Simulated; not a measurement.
Records of electronic-structure calculations.

**Simulated STM of Rh(100)-(2x1)-Ag surface alloy**

The cell holds 8 atoms: 7 Rh and 1 Ag. Cell: a = 5.374 Å, b = 2.687 Å, c = 23.048 Å, α = 90.0°, β = 90.0°, γ = 90.0°. Vacuum lies along c.

```xyz
8
Lattice="5.3740 0.0000 0.0000 0.0000 2.6870 0.0000 0.0000 0.0000 23.0480" Properties=species:S:1:pos:R:3
Rh    1.3435    1.3435    8.5000
Rh    4.0305    1.3435    8.5000
Rh    0.0000    0.0000   10.4000
Rh    2.6870    0.0000   10.4000
Rh    1.3463    1.3435   12.2854
Rh    4.0277    1.3435   12.2854
Rh    0.0000    0.0000   14.0938
Ag    2.6870    0.0000   14.4517
```

```
method                                                              : plane-wave DFT, PBE-D3(BJ), built-in PAW; Tersoff-Hamann images (and 3 further levels or steps)
program                                                             : unnamed code
settings of one run                                                 : cutoff 420 eV, 12×22×1 k-mesh, Fermi-Dirac occupations, smearing width 0.05 eV, surface Rh(100)-(2x1)-Ag surface alloy, biases (-0.1, -0.5, -1, 0.1, 0.5, 1) V, heights (3, 5) Å
cost                                                                : 6 runs, 8.4 min in all on 4 threads of Arm Neoverse V2, shared host (the runs of this entry)
notes                                                               : The program’s warnings: xc potential rough in thin density. Windows of 0.1 eV or less hold few states of the mesh, so their images are sensitive to sampling. The in-plane cell was held at the value typed in, not relaxed. Spin-orbit coupling is left out, which matters for the bands of elements this heavy.
work function                                                       : 4.82 eV
filled states, sample bias -0.1 V, setpoint the mean density at 3 Å : corrugation 0.11 Å, highest over Ag
filled states, sample bias -0.1 V, setpoint the mean density at 5 Å : corrugation 0.049 Å, highest over Ag
filled states, sample bias -0.5 V, setpoint the mean density at 3 Å : corrugation 0.16 Å, highest over Rh
filled states, sample bias -0.5 V, setpoint the mean density at 5 Å : corrugation 0.077 Å, highest over Rh
filled states, sample bias -1 V, setpoint the mean density at 3 Å   : corrugation 0.072 Å, highest over Rh
filled states, sample bias -1 V, setpoint the mean density at 5 Å   : corrugation 0.0088 Å, too flat to name a site
empty states, sample bias +0.1 V, setpoint the mean density at 3 Å  : corrugation 0.23 Å, highest over Ag
empty states, sample bias +0.1 V, setpoint the mean density at 5 Å  : corrugation 0.16 Å, highest over Ag
empty states, sample bias +0.5 V, setpoint the mean density at 3 Å  : corrugation 0.19 Å, highest over Ag
empty states, sample bias +0.5 V, setpoint the mean density at 5 Å  : corrugation 0.080 Å, highest over Ag
empty states, sample bias +1 V, setpoint the mean density at 3 Å    : corrugation 0.19 Å, highest over Ag
empty states, sample bias +1 V, setpoint the mean density at 5 Å    : corrugation 0.076 Å, highest over Ag
```

The bright spots lie over Ag or, by bias and height, over Rh in the filled states and over Ag in the empty states, with corrugations from 0.0088 to 0.23 Å. Between 3 and 5 Å the density falls as exp(−2κz) with κ from 1.09 to 1.21 Å⁻¹, so the current drops by a factor of 8.9 to 11 per ångström.

[Logs are printed without paths, hosts, clocks, repeated set-up lines and the standing remarks that a program may print on its own settings, such as how far it seeks lower states.]

[Hosts, paths, dates, database ids (printed as entryN), source tags and the programs' standing remarks are cut or masked in the printed files.]
